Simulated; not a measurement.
Records of electronic-structure calculations.

Simulated STM of graphene, 2 layers, AA. The cell holds 4 atoms: 4 C. Its edges and angles: a = 2.465 Å, b = 2.465 Å, c = 20.609 Å, α = 90.0°, β = 90.0°, γ = 120.0°. Vacuum lies along c. The calculation used plane-wave DFT, PBE-D3(BJ), built-in PAW; Tersoff-Hamann images (and 4 further levels or steps), with cutoff 600 eV, 30×30×1 k-mesh, smearing width 0.05 eV, surface graphene, 2 layers, AA, biases (-1.2, -2, -2.8, 1.2, 2, 2.8) V, heights (2.5, 4) Å in one of its runs. The filled states, sample bias -1.2 V, setpoint the mean density at 2.5 Å are corrugation 1.1 Å, highest over C, the filled states, sample bias -1.2 V, setpoint the mean density at 4 Å are corrugation 0.64 Å, highest over C and the filled states, sample bias -2 V, setpoint the mean density at 2.5 Å are corrugation 0.65 Å, highest over C. The filled states, sample bias -2 V, setpoint the mean density at 4 Å are corrugation 0.38 Å, highest over C, the filled states, sample bias -2.8 V, setpoint the mean density at 2.5 Å are corrugation 0.55 Å, highest over C and the filled states, sample bias -2.8 V, setpoint the mean density at 4 Å are corrugation 0.31 Å, highest over C. The empty states, sample bias +1.2 V, setpoint the mean density at 2.5 Å are corrugation 0.49 Å, highest over C, the empty states, sample bias +1.2 V, setpoint the mean density at 4 Å are corrugation 0.17 Å, highest over C and the empty states, sample bias +2 V, setpoint the mean density at 2.5 Å are corrugation 0.0090 Å, too flat to name a site. The empty states, sample bias +2 V, setpoint the mean density at 4 Å are corrugation 0.22 Å, highest 1.4 Å off the nearest upper atom (C). The empty states, sample bias +2.8 V, setpoint the mean density at 2.5 Å are corrugation 0.063 Å, highest 1.4 Å off the nearest upper atom (C). The empty states, sample bias +2.8 V, setpoint the mean density at 4 Å are corrugation 0.27 Å, highest 1.4 Å off the nearest upper atom (C). It took 7 runs, 8.5 min in all on 2 threads of Arm Neoverse N1, shared host (the runs of this entry). The bright spots lie over C in the filled states and over C or, by bias and height, over a site between the upper atoms in the empty states, with corrugations from 0.0090 to 1.1 Å. Between 3 and 5 Å the density falls as exp(−2κz) with κ from 1.66 to 1.94 Å⁻¹, so the current drops by a factor of 28 to 49 per ångström. The program's warnings: published levels not confirmed and xc potential rough in thin density.

[Hosts, paths, dates, database ids (printed as entryN), source tags and the programs' standing remarks are cut or masked in the printed files.]
